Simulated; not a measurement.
# Is MgAu in the L11 ordering a stable metal?, part 2 of 3

The plan: relax MgAu in the L11 ordering, check its phonons, and, if the lattice is stable, compute its Eliashberg function and ρ(T).

DFT PBE, scalar-relativistic, plane waves, PAW.

So far. Step 2 (Relaxation): The largest force is now zero by symmetry and the largest stress component 0.0082 GPa. The relaxed cell has a = 3.306, c = 12.409 Å (conventional setting).

The structure was built from a prototype and need not be the compound's stable phase.

### Step 3. Tight relaxation

No force is left; the cell is relaxed once more with another smearing and tight thresholds.

input.yaml reads:

```yaml
crystal:
  lattice:
    - [3.9464117858, 1.6089215388, 1.6089215388]
    - [1.6089215388, 3.9464117858, 1.6089215388]
    - [1.6089215388, 1.6089215388, 3.9464117858]
  atoms:
    - { symbol: Au, position: [0.0, 0.0, 0.0] }
    - { symbol: Mg, position: [0.5, 0.5, 0.5] }
kpoints:
  mp_grid: { grid: [12, 12, 12] }
hamiltonian:
  xc: pbe
scf:
  occupations: { method: methfessel_paxton, width: 0.2 }
output:
  forces: true
  stress: true
  eigenvalues: true
relax:
  adjacent_minimum: "off"
  f_tol: 0.001
  max_steps: 60
  cell: { stress_tol: 0.01 }
```

On the command line:

```bash
> dft run input.yaml --threads 4 --pin off --max-ram 8192MiB --backend cpu --events-out ev --progress --plain --runs-dir out
```

Numbers of over 12 decimals in the logs are rounded to 6 here.

Log:

```text
[the first part of the log is left out]
  E_hartree    = 1469.760588
  E_xc         = -257.473310
  E_vxc        = -313.188887  (∫ρ·V_xc dr)
  E_paw        = -9998.679724  (= ΣΔE_a)
  E_vpaw       = -389.597165  (= ΣTr[D̂ρ^β])
  E_aug_tail   = 0.001386  (compensation charges beyond the density's cutoff)
  E_ewald      = -3389.817624
  E_smearing   = 0.000150  (= −TS)
  E_closure    = 0.000000  (closes the sum)
  Σ components = -15073.895216   (vs F -15073.895216, Δ=0.00e0)
[...]
--- Stress (GPa, compression-positive) ---
        0.000576       0.000089       0.000089
        0.000089       0.000576       0.000089
        0.000089       0.000089       0.000576
  P = ⅓ Tr σ = 0.0006 GPa (0.006 kbar)
--- Band table (eV; the first three rows and the last of 189) ---
[...]
--- Relaxed structure (4 steps of the walk, 4 accepted, 1 SCFs on fresh bases) ---
[...]
cell:  # Å, volume = 39.1266 Å³
    - [3.947286, 1.611223, 1.611223]
    - [1.611223, 3.947286, 1.611223]
    - [1.611223, 1.611223, 3.947286]
  atoms:
    - { symbol: Au, position: [0, 0, 0] }
    - { symbol: Mg, position: [0.500000, 0.500000, 0.5] }
```

Run time: 6.5 s. Hardware: 4 threads of Intel Xeon Platinum 8488C (Sapphire Rapids), shared host; peak memory 0.5 GiB; 24 s of CPU time.

Relaxation path:

```
step  energy less that of the first step (eV)  largest force component (eV/Å)  pressure (GPa)  volume (Å³)
   1                                   0.0000                          0.0000            0.00        39.14
   2                                   0.0000                          0.0000            0.00        39.14
   3                                   0.0000                          0.0000           -0.01        39.13
   4                                   0.0000                          0.0000            0.00        39.13
   5                                   0.0000                          0.0000            0.00        39.13
```

The log counts 1 steps on a newly chosen plane-wave basis, not all of them marked here; energy and pressure can jump at such steps.

```
conventional cell, symmetrised  before   after  change
                         a (Å)   3.306   3.304  -0.1 %
                         b (Å)   3.306   3.304  -0.1 %
                         c (Å)  12.409  12.418  +0.1 %
              volume (Å³/atom)   19.57   19.56  -0.0 %
```

Final coordinates:

```cif
data_structure
_symmetry_space_group_name_H-M 'P 1'
_symmetry_Int_Tables_number 1
_cell_length_a 4.5578
_cell_length_b 4.5578
_cell_length_c 4.5578
_cell_angle_alpha 42.498
_cell_angle_beta 42.498
_cell_angle_gamma 42.498
_cell_volume 39.13
loop_
_atom_site_label
_atom_site_type_symbol
_atom_site_fract_x
_atom_site_fract_y
_atom_site_fract_z
_atom_site_occupancy
Au1 Au 0.00000 0.00000 0.00000 1
Mg2 Mg 0.50000 0.50000 0.50000 1
```

Numbers from this step:

| Property | Result |
| --- | --- |
| pressure | 5.76e-4 GPa |
| volume per atom | 19.56 Å³ |

The largest force is now zero by symmetry and the largest stress component 5.8e-4 GPa, small enough for phonons.

### Step 4. Lattice stability: q 2×2×2, k 6×6×6

Couplings are defined for a stable lattice alone, so phonons come first.

input.yaml reads:

```yaml
crystal:
  lattice:
    - [3.9472856705, 1.6112225387, 1.6112225387]
    - [1.6112225387, 3.9472856705, 1.6112225387]
    - [1.6112225387, 1.6112225387, 3.9472856705]
  atoms:
    - { symbol: Au, position: [0.0, 0.0, 0.0] }
    - { symbol: Mg, position: [0.5, 0.5, 0.5] }
kpoints:
  mp_grid: { grid: [6, 6, 6] }
hamiltonian:
  xc: pbe
scf:
  occupations: { method: methfessel_paxton, width: 0.2 }
output:
  eigenvalues: true
phonons:
  method: dfpt
  qmesh: [2, 2, 2]
  temperatures: { t_max: 1000, t_step: 50 }
  qpath:
    path:
      - [[0.0, 0.0, 0.0], [0.5, 0.5, 0.5], [0.79794646, 0.20205354, 0.5]]
      - [[0.5, -0.20205354, 0.20205354], [0.5, 0.0, 0.0], [0.0, 0.0, 0.0], [0.35102677, -0.35102677, 0.0]]
      - [[0.64897323, 0.0, 0.35102677], [0.5, 0.0, 0.5], [0.0, 0.0, 0.0]]
    npoints: 10
```

Log:

```text
[...]
Crystal: 2 atoms, lattice volume = 39.127 Å³
Basis set: ecut = 420 eV, 775 PW (Γ), exchange–correlation on 64×64×64 points (8 copies of the dense FFT grid, shifted against one another)
Bands: 19, of which v1, the nominal top of the filled ones, is band 15 counted from 1 (14 counted from 0)
Symmetry: 12 space group operations
k-points: 32 of 216
[...]
SCF iter   1: F=—  HF=-15073.880895 eV  |F-HF|=—  |Δ(HF+E_count)|=         —  Δρ=3.38e-3  dr2=6.96e-3  ethr=1.77e-3  ⟨swp⟩=4.9  Hψ=2464  notcnv=0
[...]
SCF iter  10: F=-15073.880349 eV  HF=-15073.880349 eV  |F-HF|=0.00e0  |Δ(HF+E_count)|=  7.28e-12  S|Δr|=    0.00e0  Δρ=4.90e-8  dr2=9.77e-13  ethr=1.00e-12  ⟨swp⟩=6.0  Hψ=2459  notcnv=0
SCF 1 converged in 10 iterations: F = -15073.880349 eV  dr2 = 9.77e-13
[...]
phonons: the bands overlap, so this run is a metal and interpolates without the dipole-dipole term. If the crystal is really an insulator or semiconductor, its LO-TO splitting is missing
NSCF: frozen V_eff on 32 k-points
[...]
DFPT response loops at q = (0, 0, 0) (fractional): preconditioner auto → Kerker (q_TF=auto, 2.595 Å⁻¹) (partly filled bands, converged f_vac=0.000); β = 1.00, the filter's whole step (`scf.mixing.beta` (0.50) is not read by the response loops under this deck's `scf.mixing.preconditioner`; to damp them name `kerker` or `kerker_dos`, under which they read `scf.mixing.beta`, and type it under 1.00, their step now; both keys bind the ground state too); Broyden in place of MSR1
[...]
SCF converged after 10 iterations
Stability not checked: this state was not tested for a lower state beside it, because cold or Methfessel-Paxton smearing, or corrected tetrahedra, fill the levels in a way that the test cannot read (fill_not_monotonic; see scf.lower_state_search)
Free energy (F): -15073.880349 eV
[...]
Internal energy: -15073.875797 eV  (E = F + TS)
E sigma→0 (E₀):  -15073.879211 eV
Entropy (-TS):   -0.004552 eV (-2.276 meV/atom)
Fermi energy:    12.422160 eV
[...]
--- Band table (eV; the first three rows and the last of 32) ---
  k-point 0: bands = [... 11 lower, 7.9169, 8.3371, 8.3371, 13.1350, 16.3373, 23.1522, 23.1522, 24.0932]
  k-point 1: bands = [... 11 lower, 7.9915, 8.1637, 8.3003, 13.6290, 16.9340, 19.3071, 22.1031, 22.6225]
  k-point 2: bands = [... 11 lower, 8.1051, 8.2932, 8.8555, 13.9656, 15.2355, 18.5492, 19.9281, 20.9626]
  k-point 31: bands = [... 11 lower, 7.9069, 7.9375, 8.4283, 8.4283, 21.8972, 22.1655, 22.1655, 25.0196]
--- Phonons (Γ-DFPT): 2 representative perturbations + reference (Σ response iterations 7) ---
  ASR residual: 2.963e-5 → 0.000e0 eV/Å²; symmetrization residual: 5.104e-7 eV/Å²
  ASR residual per site (eV/Å²): 2.96e-5 8.72e-6
  Γ frequencies (cm⁻¹): 0.00 0.00 0.00 144.37 144.37 216.39
--- Phonons (arbitrary-q DFPT): 4 irreducible q on the 2×2×2 mesh ---
  q = [0.0000, 0.0000, 0.0000] (star 1, of the zone-centre solve; hermiticity 4.35e-7, symmetrization 2.07e-12): -0.00 -0.00 0.00 144.37 144.37 216.39
  q = [0.0000, 0.0000, -0.5000] (star 3, 4 solved perturbations in 360 linear systems a pass and spin channel, the states on 112 of 216 k-point pairs; hermiticity 4.92e-7, symmetrization 4.81e-9): 44.16 57.17 69.09 183.45 233.21 243.59
[...]
q = [-0.5000, -0.5000, -0.5000] (star 1, 2 solved perturbations on 68 of 216 k-point pairs; hermiticity 8.49e-9, symmetrization 2.75e-9): 44.83 44.83 81.72 150.99 150.99 267.22
  sum rule: each row above includes the acoustic sum rule's correction from the zone centre's row sums; it moved no ω² by more than (0.33 cm⁻¹)²
  mesh force constants: q→R imaginary residual 3.62e-17; ASR residual 2.963e-5 → 0.000e0 eV/Å²; symmetrization residual 8.882e-16 eV/Å²
  interpolated dispersion: 73 rows × 6 modes
  density of states and harmonic sums: on the 22×22×22 q-mesh, interpolated from the force constants of a 2×2×2 supercell (no non-analytic term)
  largest difference from the sums on the solved wave vectors: F 2.29e-1 eV, S 2.90e-4 and C_V 6.10e-5 eV/K
  zero-point energy: 0.045404 eV/cell   skipped modes (ω ≤ 0): 425, of them read as no rigid motion or as one in doubt: 422 (4.187e-1 modes/cell left out, lowest -43.79 cm⁻¹)   left out of the sums: 6.98e-2 of the cell's modes: C_V's classical limit lies that fraction below 3 k_B per atom; for a crystal, a wire or a layer, F and S can be off by more, and a phonons.interpolated_qmesh denser along its periods is the remedy for the sampling
```

Run time: 17 s. Hardware: 4 threads; peak memory 0.67 GiB.

This step gave:

```
share of imaginary modes in the plain interpolation between solved wavevectors : 0.0696
highest frequency, solved or plainly interpolated                              : 267.2 cm⁻¹
```

Solved on the 2×2×2 mesh alone; all other wavevectors are interpolated. The phonon branches at the labelled points (cm⁻¹):

```
     point  branch 1  branch 2  branch 3  branch 4  branch 5  branch 6
         Γ         0         0         0       144       144       216
   halfway        33        33        62       148       148       242
         T        45        45        82       151       151       267
   halfway        14        34        72       166       194       246
        H2       -26        42        62       202       218       229
jump to H0       -26        42        62       202       218       229
   halfway        32        55        62       199       225       236
         L        44        57        69       183       233       244
   halfway        36        45        53       164       196       226
         Γ         0         0         0       144       144       216
   halfway        19        53        56       176       205       225
        S0       -19        43        60       210       212       230
jump to S2       -19        43        60       210       212       230
   halfway       -37        -3        60       186       215       230
         F       -44       -32        60       175       215       231
   halfway       -16        22        63       166       191       227
         Γ         0         0         0       144       144       216
```

The phonon branches as a text plot (rows in cm⁻¹; labels by their first letter):

```
    261 |    *****
    248 |   *     **         ***
    235 |  *        ***************            **********
    222 |**           *** **     * ***************       ********
    209 |           **   **       *          *   ***********
    196 |          *   **  **      *        *  **  **       *
    183 |         *  **      ****   *         *      *       *
    170 |        * **            ***      ****        ******* *
    157 |     *****                 **   ***                 ***
    144 |*****                       *****                     **
    131 |
    118 |
    105 |
     92 |
     79 |    ******
     66 |   *      ***************              *************
     53 |  *             ***********        ******           **
     40 |   ********  ***   *********     ***     *            *
     27 | **      * **     *        **   *         *        ***
     15 |**        *      *          ** *********   *      *   **
      2 |*                             **        *             **
    -11 |           *    *                                  ***
    -24 |            ****                         ** *   ***
    -37 |                                           ******
         Γ     T       H|H    L        Γ         S|S   F        Γ
```

Lowest modes at the softest wavevector of the mesh. The modes at q = (0.500, 0.500, 0.000) (shares of kinetic energy by element, %) (negative means imaginary):

```
mode  frequency (cm⁻¹)  Au %  Mg %
   1             -43.8    88    12
   2             -31.8    93     7
   3              59.9    98     2
   4             174.6     7    93
   5             215.1     7    93
   6             231.1     6    94
```

Displacements in mode 1 (-43.8 cm⁻¹), the largest set to 1, in the home cell:
```
Au1 -0.28 -0.28  1.00
Mg2 -0.68 -0.68 -0.55
```

Displacements in mode 4 (174.6 cm⁻¹), the largest set to 1, in the home cell:
```
Au1  0.10 -0.10  0.00
Mg2  1.00 -1.00  0.00
```

Among the solved wavevectors the lowest mode, translations apart, is -43.8 cm⁻¹, imaginary.

(Continued in part 3 of 3.)

[Logs are printed without paths, hosts, clocks, repeated set-up lines and the standing remarks that a program may print on its own settings, such as how far it seeks lower states.]

[Hosts, paths, dates, database ids (printed as entryN), source tags and the programs' standing remarks are cut or masked in the printed files.]
